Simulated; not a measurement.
# CoSi (P2_13) under biaxial strain in the (001) plane

Wanted: the shifts of the zone-centre modes of CoSi (P2_13) with strain.

Main program and level: unnamed code; DFT PBEsol, scalar-relativistic, plane waves, PAW; PAW set soft_1.

The database entry behind the starting cell differs from later determinations by our own check (0.1 to 0.3 % short, probably kX units), so it need not match the best structure at ambient conditions.

## Step 1: Starting point

The structure is cubic, space group P2_13 (No. 198). Conventional cell: a = 4.438 Å, b = 4.438 Å, c = 4.438 Å, α = 90.00°, β = 90.00°, γ = 90.00°. Nearest to Si lie 7 Co at 2.28 to 2.47 Å. Co has 7 Si at 2.28 to 2.47 Å nearest. Farther neighbours are not listed.

## Step 2: Relaxation

Harmonic phonons are second derivatives at a point where the forces vanish, and they are wanted at zero stress, so atoms and cell are relaxed first.

input.yaml reads:

```yaml
crystal:
  lattice:
    - [4.438, 0.0, 0.0]
    - [0.0, 4.438, 0.0]
    - [0.0, 0.0, 4.438]
  atoms:
    - { symbol: Si, position: [0.843, 0.843, 0.843] }
    - { symbol: Si, position: [0.657, 0.157, 0.343] }
    - { symbol: Si, position: [0.343, 0.657, 0.157] }
    - { symbol: Si, position: [0.157, 0.343, 0.657] }
    - { symbol: Co, position: [0.14, 0.14, 0.14] }
    - { symbol: Co, position: [0.36, 0.86, 0.64] }
    - { symbol: Co, position: [0.64, 0.36, 0.86] }
    - { symbol: Co, position: [0.86, 0.64, 0.36] }
kpoints:
  mp_grid: { grid: [8, 8, 8] }
hamiltonian:
  xc: pbesol
  pseudopotentials: { kind: paw, paw: { folder: soft_1 }, xc_functional: pbe }
scf:
  occupations: { method: gaussian, width: 0.1 }
output:
  forces: true
  stress: true
  eigenvalues: true
relax:
  adjacent_minimum: "off"
  f_tol: 0.005
  max_steps: 80
  cell: { stress_tol: 0.05 }
```

Run with:

```
> dft run input.yaml --threads 4 --pin off --max-ram 16384MiB --backend cpu --events-out ev --progress --plain --runs-dir out
```

Numbers of over 12 decimals in the logs are rounded to 6 here.

The log of the run:

```text
Engine: dft, aarch64-unknown-linux-gnu
Pseudopotentials: kind: paw
Pseudopotential: Si, paw, valence charge 4, recommended cutoff 420 eV (normal), soft_1/Si.paw
Pseudopotential: Co, paw, valence charge 17, recommended cutoff 420 eV (normal), soft_1/Co.paw
Functional definition: PBEsol
  exchange = pbesol_x
  correlation = pbesol_c
Crystal: 8 atoms, lattice volume = 87.410 Å³
Basis set: ecut = 420 eV, 1743 PW (Γ), exchange–correlation on 60×60×60 points (8 copies of the dense FFT grid, shifted against one another)
Bands: 51, of which v1, the nominal top of the filled ones, is band 42 counted from 1 (41 counted from 0)
Symmetry: 12 space group operations
Space group: P213 (ITA 198), of the structure as read, at distance tolerance 4.4e-5 Å
k-points: 45 of 512 (time reversal used)
Non-local potential: Si, projectors of the file, l = 0: 2, l = 1: 2, l = 2: 1
Non-local potential: Co, projectors of the file, l = 0: 3, l = 1: 2, l = 2: 3, l = 3: 1
PAW form: soft (Blöchl's): semilocal exchange-correlation on the pseudo side does not see the compensation charge
PAW frozen core: Si, regenerated for the run's functional, and the local potential with it (the file was generated under x = pbe(κ = 0.804, μ = 0.219515), c = pbe(β = 0.066725))
PAW frozen core: Co, regenerated for the run's functional, and the local potential with it (the file was generated under x = pbe(κ = 0.804, μ = 0.219515), c = pbe(β = 0.066725))
PAW one-centre angular grid: Si, 110 points (default); XC on 64 Gauss nodes
PAW one-centre angular grid: Co, 590 points (default); XC on 64 Gauss nodes
Initial density: superposition of atomic densities (chi_scale 0.1, normalization cell, long waves kept (reshape's long-wave potential 0.00 eV rms))
Initial wavefunctions: pseudopotential atomic-orbital guess
Functional: x = pbesol(κ = 0.804, μ = 0.123457), c = pbesol(β = 0.046)
SCF iter   1: F=—  HF=-22865.295745 eV  |F-HF|=—  |Δ(HF+E_count)|=         —  Δρ=1.03e-1  dr2=9.92e0  ethr=3.10e-3  ⟨swp⟩=6.8  Hψ=8885  notcnv=0  defer=8
preconditioner: auto → Kerker (q_TF=auto, 2.710 Å⁻¹)  [metal: Δε(μ)=0.013 eV  Ē_g=6.922 eV  σ=0.100 eV  W_gap=0.07  n_scr=26 (ndim 8)  ℏωp=28.6 eV  f_vac=0.000  D(μ)=1.57/eV (n_scr^D=6)]
SCF iter   2: F=—  HF=-22864.484297 eV  |F-HF|=—  |Δ(HF+E_count)|=   8.11e-1  Δρ=5.13e-2  dr2=3.20e0  ethr=3.10e-3  ⟨swp⟩=2.0  Hψ=2948  notcnv=0  defer=130
preconditioner: auto → Resta (q_TF=auto, 2.710 Å⁻¹)  ε∞=18.5  [insulator: Δε(μ)=0.121 eV  Ē_g=6.840 eV  σ=0.100 eV  W_gap=0.52  n_scr=26 (ndim 8)  ℏωp=28.6 eV  f_vac=0.000  D(μ)=1.47/eV (n_scr^D=6)  ε∞_Penn≈18.5]
SCF iter   3: F=—  HF=-22863.727929 eV  |F-HF|=—  |Δ(HF+E_count)|=   7.56e-1  Δρ=1.48e-2  dr2=2.31e-1  ethr=3.10e-3  ⟨swp⟩=2.0  Hψ=3612  notcnv=0  defer=130
SCF iter   4: F=—  HF=-22863.696412 eV  |F-HF|=—  |Δ(HF+E_count)|=   3.15e-2  Δρ=6.24e-3  dr2=1.81e-2  ethr=2.75e-4  ⟨swp⟩=2.8  Hψ=3901  notcnv=0  defer=124
SCF iter   5: F=—  HF=-22863.697359 eV  |F-HF|=—  |Δ(HF+E_count)|=   9.47e-4  Δρ=1.26e-3  dr2=2.01e-3  ethr=2.15e-5  ⟨swp⟩=1.8  Hψ=2743  notcnv=0  defer=124
SCF iter   6: F=—  HF=-22863.696743 eV  |F-HF|=—  |Δ(HF+E_count)|=   6.16e-4  Δρ=2.76e-4  dr2=9.33e-5  ethr=2.39e-6  ⟨swp⟩=2.2  Hψ=2909  notcnv=0  defer=124
SCF iter   7: F=—  HF=-22863.696740 eV  |F-HF|=—  |Δ(HF+E_count)|=   2.86e-6  Δρ=4.04e-5  dr2=1.02e-6  ethr=1.11e-7  ⟨swp⟩=2.1  Hψ=3228  notcnv=0  defer=124
SCF iter   8: F=-22863.696739 eV  HF=-22863.696739 eV  |F-HF|=3.10e-8  |Δ(HF+E_count)|=   4.77e-7  Δρ=9.79e-6  dr2=5.32e-8  ethr=1.19e-10  ⟨swp⟩=11.4  Hψ=11380  notcnv=0
SCF 1 converged in 8 iterations: F = -22863.696739 eV  dr2 = 5.32e-8
  greatest PAW one-centre occupation: 1.001 electrons in one spin orbital (limit 2), on the Co atom at site 7 (counted from 0), in its partial waves of l = 1
relax step   1: F+E_penalty+E_count = -22863.69673931 eV  Δ(F+E_penalty+E_count) = +0.000e0 eV  max|allowed force component| = 1.316e-1 eV/Å  Δτ_max = 0.0000 Å  P = -7.142 GPa  Ω = 87.410 Å³  (8 SCF iters, dr2 threshold 1.00e-7 eV, accepted)
Crystal: 8 atoms, lattice volume = 85.755 Å³
Initial density: handed on by an earlier stage of this run
Initial wavefunctions: those handed on with the density
iter 1 solved again at ethr=2.64e-6 eV; its pass at ethr=3.10e-3 eV (dr2=2.22e-3 eV) is discarded
SCF iter   1: F=—  HF=-22863.760914 eV  |F-HF|=—  |Δ(HF+E_count)|=         —  Δρ=1.76e-3  dr2=2.13e-3  ethr=2.64e-6  ⟨swp⟩=1.6  Hψ=9972  notcnv=0
preconditioner: auto → Resta (q_TF=auto, 2.719 Å⁻¹)  ε∞=19.1  [insulator: Δε(μ)=0.142 eV  Ē_g=6.804 eV  σ=0.100 eV  W_gap=0.56  n_scr=26 (ndim 8)  ℏωp=28.9 eV  f_vac=0.000  D(μ)=1.35/eV (n_scr^D=6)  ε∞_Penn≈19.1]
SCF iter   2: F=—  HF=-22863.760482 eV  |F-HF|=—  |Δ(HF+E_count)|=   4.32e-4  Δρ=1.02e-3  dr2=7.96e-4  ethr=2.54e-6  ⟨swp⟩=1.0  Hψ=2295  notcnv=0
SCF iter   3: F=—  HF=-22863.760277 eV  |F-HF|=—  |Δ(HF+E_count)|=   2.05e-4  Δρ=1.29e-4  dr2=1.37e-5  ethr=9.48e-7  ⟨swp⟩=2.0  Hψ=3470  notcnv=0
SCF iter   4: F=—  HF=-22863.760271 eV  |F-HF|=—  |Δ(HF+E_count)|=   6.05e-6  Δρ=6.78e-5  dr2=3.63e-6  ethr=1.63e-8  ⟨swp⟩=2.0  Hψ=3879  notcnv=0
iter 5 did not close the SCF: its close was put off for the readings that it lacked (scf_convergence_deferred on its scf_iter line)
SCF iter   5: F=-22863.760271 eV  HF=-22863.760271 eV  |F-HF|=7.89e-8  |Δ(HF+E_count)|=   4.03e-7  Δρ=1.96e-5  dr2=1.88e-7  ethr=4.32e-9  ⟨swp⟩=2.0  Hψ=2911  notcnv=0
SCF iter   6: F=-22863.760271 eV  HF=-22863.760271 eV  |F-HF|=1.66e-9  |Δ(HF+E_count)|=   2.85e-8  Δρ=2.04e-6  dr2=3.10e-9  ethr=2.24e-10  ⟨swp⟩=2.5  Hψ=6910  notcnv=0
SCF 2 converged in 6 iterations: F = -22863.760271 eV  dr2 = 3.10e-9
  greatest PAW one-centre occupation: 1.001 electrons in one spin orbital (limit 2), on the Co atom at site 5 (counted from 0), in its partial waves of l = 1
relax step   2: F+E_penalty+E_count = -22863.76027084 eV  Δ(F+E_penalty+E_count) = -6.353e-2 eV  max|allowed force component| = 1.281e-1 eV/Å  Δτ_max = 0.0101 Å  P = -3.169 GPa  Ω = 85.755 Å³  energy of the carried Pulay correction = +7.777e-4 eV  (6 SCF iters, dr2 threshold 8.00e-7 eV, accepted)
Crystal: 8 atoms, lattice volume = 84.157 Å³
Basis set: ecut = 420 eV, 1647 PW (Γ), exchange–correlation on 60×60×60 points (8 copies of the dense FFT grid, shifted against one another)
iter 1 solved again at ethr=1.29e-5 eV; its pass at ethr=3.10e-3 eV (dr2=1.08e-2 eV) is discarded
SCF iter   1: F=—  HF=-22863.791729 eV  |F-HF|=—  |Δ(HF+E_count)|=         —  Δρ=3.71e-3  dr2=1.08e-2  ethr=1.29e-5  ⟨swp⟩=1.2  Hψ=10431  notcnv=0
preconditioner: auto → Resta (q_TF=auto, 2.727 Å⁻¹)  ε∞=18.8  [insulator: Δε(μ)=0.147 eV  Ē_g=6.927 eV  σ=0.100 eV  W_gap=0.56  n_scr=26 (ndim 8)  ℏωp=29.2 eV  f_vac=0.000  D(μ)=1.26/eV (n_scr^D=6)  ε∞_Penn≈18.8]
SCF iter   2: F=—  HF=-22863.789190 eV  |F-HF|=—  |Δ(HF+E_count)|=   2.54e-3  Δρ=2.15e-3  dr2=3.89e-3  ethr=1.29e-5  ⟨swp⟩=1.0  Hψ=2295  notcnv=0
SCF iter   3: F=—  HF=-22863.787775 eV  |F-HF|=—  |Δ(HF+E_count)|=   1.41e-3  Δρ=2.22e-4  dr2=2.23e-5  ethr=4.63e-6  ⟨swp⟩=2.0  Hψ=3470  notcnv=0
SCF iter   4: F=—  HF=-22863.787888 eV  |F-HF|=—  |Δ(HF+E_count)|=   1.13e-4  Δρ=1.20e-4  dr2=8.81e-6  ethr=2.65e-8  ⟨swp⟩=2.0  Hψ=4010  notcnv=0
iter 5 did not close the SCF: its close was put off for the readings that it lacked (scf_convergence_deferred on its scf_iter line)
SCF iter   5: F=-22863.787886 eV  HF=-22863.787886 eV  |F-HF|=9.38e-8  |Δ(HF+E_count)|=   1.34e-6  Δρ=2.12e-5  dr2=2.49e-7  ethr=1.05e-8  ⟨swp⟩=2.0  Hψ=2861  notcnv=0
SCF iter   6: F=-22863.787886 eV  HF=-22863.787886 eV  |F-HF|=1.54e-8  |Δ(HF+E_count)|=   2.55e-8  Δρ=5.41e-6  dr2=1.74e-8  ethr=2.96e-10  ⟨swp⟩=3.6  Hψ=8207  notcnv=0
SCF 3 converged in 6 iterations: F = -22863.787886 eV  dr2 = 1.74e-8
  greatest PAW one-centre occupation: 1.001 electrons in one spin orbital (limit 2), on the Co atom at site 6 (counted from 0), in its partial waves of l = 1
relax step   3: F+E_penalty+E_count = -22863.78788644 eV  Δ(F+E_penalty+E_count) = -2.762e-2 eV  max|allowed force component| = 5.171e-2 eV/Å  Δτ_max = 0.0234 Å  P = +0.829 GPa  Ω = 84.157 Å³  energy of the carried Pulay correction = +1.543e-3 eV  (6 SCF iters, dr2 threshold 8.00e-7 eV, accepted)
[...]
relax step   4: F+E_penalty+E_count = -22863.78988910 eV  Δ(F+E_penalty+E_count) = -2.003e-3 eV  max|allowed force component| = 1.804e-2 eV/Å  Δτ_max = 0.0065 Å  P = +0.334 GPa  Ω = 84.282 Å³  energy of the carried Pulay correction = +1.482e-3 eV  (6 SCF iters, dr2 threshold 8.00e-7 eV, accepted)
[...]
relax step   5: F+E_penalty+E_count = -22863.79018307 eV  Δ(F+E_penalty+E_count) = -2.940e-4 eV  max|allowed force component| = 2.550e-3 eV/Å  Δτ_max = 0.0035 Å  P = +0.006 GPa  Ω = 84.370 Å³  energy of the carried Pulay correction = +1.440e-3 eV  (6 SCF iters, dr2 threshold 2.79e-7 eV, accepted)
Initial wavefunctions: pseudopotential atomic-orbital guess (no wavefunctions were taken with the density)
iter 1 solved again at ethr=1.46e-6 eV; its pass at ethr=3.10e-3 eV (dr2=1.22e-3 eV) is discarded
SCF iter   1: F=—  HF=-22863.788636 eV  |F-HF|=—  |Δ(HF+E_count)|=         —  Δρ=5.46e-5  dr2=3.75e-7  ethr=1.46e-6  ⟨swp⟩=2.8  Hψ=13820  notcnv=0
eigensolver tolerance schedule: the retry pair's looser diagonalisation over-reported the residual by 3260.58 of it (diagonalisation noise at an unbounded share of the residual, at the tolerance the schedule requests for it); recorded, not acted on — ethr = c·dr2/N_el stays at c = 1.0e-1
preconditioner: auto → Resta (q_TF=auto, 2.726 Å⁻¹)  ε∞=18.8  [insulator: Δε(μ)=0.146 eV  Ē_g=6.905 eV  σ=0.100 eV  W_gap=0.56  n_scr=26 (ndim 8)  ℏωp=29.2 eV  f_vac=0.000  D(μ)=1.26/eV (n_scr^D=6)  ε∞_Penn≈18.8]
SCF iter   2: F=—  HF=-22863.788756 eV  |F-HF|=—  |Δ(HF+E_count)|=   1.21e-4  Δρ=4.15e-5  dr2=6.69e-7  ethr=4.47e-10  ⟨swp⟩=2.5  Hψ=4659  notcnv=0
SCF iter   3: F=—  HF=-22863.788756 eV  |F-HF|=—  |Δ(HF+E_count)|=   3.22e-8  Δρ=8.44e-6  dr2=1.24e-8  ethr=4.47e-10  ⟨swp⟩=2.0  Hψ=2796  notcnv=0
SCF iter   4: F=—  HF=-22863.788756 eV  |F-HF|=—  |Δ(HF+E_count)|=  9.50e-10  Δρ=2.32e-6  dr2=1.53e-9  ethr=1.47e-11  ⟨swp⟩=2.0  Hψ=4015  notcnv=0
SCF iter   5: F=—  HF=-22863.788756 eV  |F-HF|=—  |Δ(HF+E_count)|=   2.61e-9  Δρ=7.80e-7  dr2=3.24e-10  ethr=1.82e-12  ⟨swp⟩=2.0  Hψ=4190  notcnv=0
SCF iter   6: F=-22863.788756 eV  HF=-22863.788756 eV  |F-HF|=3.64e-12  |Δ(HF+E_count)|=  1.09e-11  Δρ=5.88e-8  dr2=2.65e-12  ethr=1.00e-12  ⟨swp⟩=4.5  Hψ=8190  notcnv=0
SCF 6 converged in 6 iterations: F = -22863.788756 eV  dr2 = 2.65e-12
relax step   6: F+E_penalty+E_count = -22863.78875631 eV  Δ(F+E_penalty+E_count) = +1.427e-3 eV  max|allowed force component| = 2.569e-3 eV/Å  Δτ_max = 0.0000 Å  P = +0.007 GPa  Ω = 84.370 Å³  stress off target by 7.03e-3 GPa  SCF on the basis re-selected at this cell (its energy is not comparable with the rows above)  (6 SCF iters)
basis re-selected at this cell: Δ(F+E_penalty+E_count) = +1.427e-3 eV, ΔP = +0.001 GPa vs the last step (what re-selecting the basis moved, of the pressure what is left beyond the Pulay correction that the steps carried, after the strain that the cell walked since its last selection, with what the two solves' SCF thresholds leave and, on support functions, any second-order correction that the steps lacked; it is no m [...]
SCF converged after 6 iterations
Free energy (F): -22863.788756 eV
Harris-Foulkes:  -22863.788756 eV  (|F-HF|=3.64e-12)
Internal energy: -22863.782464 eV  (E = F + TS)
E sigma→0 (E₀):  -22863.785610 eV
Entropy (-TS):   -0.006292 eV (-0.787 meV/atom)
Fermi energy:    17.177785 eV
--- Per-component energies (eV) ---
  E_band       = -907.317814
  E_kinetic    = 1373.795429
  E_local      = -13328.279470  (includes V_loc(G=0)·N_el)
  E_nonlocal   = 1847.180683
  E_hartree    = 6071.927924
  E_xc         = -606.737703
  E_vxc        = -686.675967  (∫ρ·V_xc dr)
  E_paw        = -8164.747514  (= ΣΔE_a)
  E_vpaw       = -2257.194312  (= ΣTr[D̂ρ^β])
  E_aug_tail   = 0.000074  (compensation charges beyond the density's cutoff)
  E_ewald      = -10057.801807
  E_core_change = 0.879921  (= ΣΔE_core)
  E_smearing   = -0.006292  (= −TS)
  E_closure    = 0.000000  (closes the sum)
  Σ components = -22863.788756   (vs F -22863.788756, Δ=0.00e0)
--- Forces (eV/Å), atoms counted from 1 ---
  atom   1  Si    -0.00256876    -0.00256876    -0.00256876
  atom   2  Si     0.00256876     0.00256876    -0.00256876
  atom   3  Si    -0.00256876     0.00256876     0.00256876
  atom   4  Si     0.00256876    -0.00256876     0.00256876
  atom   5  Co    -0.00009907    -0.00009907    -0.00009907
  atom   6  Co     0.00009907     0.00009907    -0.00009907
  atom   7  Co    -0.00009907     0.00009907     0.00009907
  atom   8  Co     0.00009907    -0.00009907     0.00009907
  max |Σ_I F_I| component: 1.45e-16 eV/Å
--- Stress (GPa, compression-positive) ---
        0.007028      -0.000000       0.000000
       -0.000000       0.007028      -0.000000
        0.000000      -0.000000       0.007028
  P = ⅓ Tr σ = 0.0070 GPa (0.070 kbar)
--- Band table (eV; the first three rows and the last of 45) ---
  k-point 0: bands = [... 38 lower, 16.3522, 16.3522, 17.1616, 17.1616, 17.1616, 19.8176, 19.8176, 19.8176, ... 5 higher]
  k-point 1: bands = [... 38 lower, 16.3572, 16.3834, 16.9669, 17.1122, 17.4706, 19.3141, 19.4354, 19.7129, ... 5 higher]
  k-point 2: bands = [... 38 lower, 16.3767, 16.4752, 16.8365, 16.9725, 17.9261, 18.9364, 18.9642, 19.1901, ... 5 higher]
  k-point 44: bands = [... 38 lower, 15.8802, 15.8802, 16.9324, 16.9324, 16.9324, 16.9324, 22.7624, 22.7624, ... 5 higher]
--- Relaxed structure (5 steps of the walk, 5 accepted, 1 SCFs on fresh bases) ---
  F+E_penalty+E_count = -22863.78875631 eV   max|allowed force component| = 2.569e-3 eV/Å   (the final SCF, on the basis selected at the relaxed cell)
  cell:  # Å, volume = 84.3701 Å³
    - [4.385941, 0, 0]
    - [0, 4.385941, 0]
    - [0, 0, 4.385941]
  atoms:
    - { symbol: Si, position: [0.843329, 0.843329, 0.843329] }
    - { symbol: Si, position: [0.656671, 0.156671, 0.343329] }
    - { symbol: Si, position: [0.343329, 0.656671, 0.156671] }
    - { symbol: Si, position: [0.156671, 0.343329, 0.656671] }
    - { symbol: Co, position: [0.145644, 0.145644, 0.145644] }
    - { symbol: Co, position: [0.354356, 0.854356, 0.645644] }
    - { symbol: Co, position: [0.645644, 0.354356, 0.854356] }
    - { symbol: Co, position: [0.854356, 0.645644, 0.354356] }
```

Run time: 33 s. Hardware: 4 threads of Arm Neoverse V1, shared host; peak memory 0.49 GiB.

This run has no spin polarisation, although Co can carry a moment.

Step by step:

```
step  energy less that of the first step (eV)  largest force component (eV/Å)  pressure (GPa)  volume (Å³)
   1                                   0.0000                          0.1316           -7.14        87.41
   2                                  -0.0635                          0.1281           -3.17        85.75
   3                                  -0.0911                          0.0517            0.83        84.16
   4                                  -0.0932                          0.0180            0.33        84.28
   5                                  -0.0934                          0.0026            0.01        84.37
  6*                                  -0.0920                          0.0026            0.01        84.37
```

Relaxation steps marked * repeat the geometry before them on a plane-wave basis chosen anew for their cell, so energy and pressure can jump there.

The run keeps the 12 symmetry operations that it works with, so distortions that break them were not tested.

```
conventional cell, symmetrised  before  after  change
                         a (Å)   4.438  4.386  -1.2 %
                         b (Å)   4.438  4.386  -1.2 %
                         c (Å)   4.438  4.386  -1.2 %
              volume (Å³/atom)   10.93  10.55  -3.5 %
```

The atoms that moved most (Å, as changes of fractional coordinates times the final cell):

```
atom      dx      dy      dz  length
 Co7   0.025  -0.025  -0.025   0.043
 Co8  -0.025   0.025  -0.025   0.043
 Co6  -0.025  -0.025   0.025   0.043
 Co5   0.025   0.025   0.025   0.043
```

This step gave:

```yaml
pressure: 0.007028 GPa
volume_per_atom: 10.55 Å³
gap_on_the_k_mesh: 0 eV
```

In this step the volume went from 10.93 to 10.55 Å³/atom.

## Step 3: Tight relaxation

Phonons need small forces and stress, so the relaxation is finished with tight tolerances on 8×8×8 k points.

input.yaml reads:

```yaml
crystal:
  lattice:
    - [4.3859411178, 0.0, 0.0]
    - [0.0, 4.3859411178, 0.0]
    - [0.0, 0.0, 4.3859411178]
  atoms:
    - { symbol: Si, position: [0.8433285269, 0.8433285269, 0.8433285269] }
    - { symbol: Si, position: [0.6566714731, 0.1566714731, 0.3433285269] }
    - { symbol: Si, position: [0.3433285269, 0.6566714731, 0.1566714731] }
    - { symbol: Si, position: [0.1566714731, 0.3433285269, 0.6566714731] }
    - { symbol: Co, position: [0.145644453, 0.145644453, 0.145644453] }
    - { symbol: Co, position: [0.354355547, 0.854355547, 0.645644453] }
    - { symbol: Co, position: [0.645644453, 0.354355547, 0.854355547] }
    - { symbol: Co, position: [0.854355547, 0.645644453, 0.354355547] }
kpoints:
  mp_grid: { grid: [8, 8, 8] }
hamiltonian:
  xc: pbesol
  pseudopotentials: { kind: paw, paw: { folder: soft_1 }, xc_functional: pbe }
scf:
  occupations: { method: methfessel_paxton, width: 0.2 }
output:
  forces: true
  stress: true
  eigenvalues: true
relax:
  adjacent_minimum: "off"
  f_tol: 0.001
  max_steps: 60
  cell: { stress_tol: 0.01 }
```

The log of the run:

```text
[...]
Crystal: 8 atoms, lattice volume = 84.370 Å³
Basis set: ecut = 420 eV, 1647 PW (Γ), exchange–correlation on 60×60×60 points (8 copies of the dense FFT grid, shifted against one another)
Bands: 51, of which v1, the nominal top of the filled ones, is band 42 counted from 1 (41 counted from 0)
Symmetry: 12 space group operations
[...]
k-points: 45 of 512 (time reversal used)
[...]
atoms:
    - { symbol: Si, position: [0.843271, 0.843271, 0.843271] }
    - { symbol: Si, position: [0.656729, 0.156729, 0.343271] }
    - { symbol: Si, position: [0.343271, 0.656729, 0.156729] }
    - { symbol: Si, position: [0.156729, 0.343271, 0.656729] }
    - { symbol: Co, position: [0.145671, 0.145671, 0.145671] }
    - { symbol: Co, position: [0.354329, 0.854329, 0.645671] }
    - { symbol: Co, position: [0.645671, 0.354329, 0.854329] }
    - { symbol: Co, position: [0.854329, 0.645671, 0.354329] }
[key lines of the parts left out:]
SCF converged after 5 iterations
Free energy (F): -22863.779419 eV
Fermi energy:    17.155516 eV
P = ⅓ Tr σ = -0.0005 GPa (-0.005 kbar)
```

It took 22 s on 4 threads; peak memory 0.48 GiB; 85 s of CPU time.

Little changed from the start: no atom moved by 0.005 Å and no cell edge by 0.1 %.

This step gave:

* pressure: -5.00e-4 GPa
* volume per atom: 10.54 Å³

The largest force component left is 0.044 meV/Å and the pressure is -0.001 GPa, within the tolerances set. The cell now holds 10.54 Å³/atom.

(Continued in part 2 of 3.)

[Logs are printed without paths, hosts, clocks, repeated set-up lines and the standing remarks that a program may print on its own settings, such as how far it seeks lower states.]

[Hosts, paths, dates, database ids (printed as entryN), source tags and the programs' standing remarks are cut or masked in the printed files.]
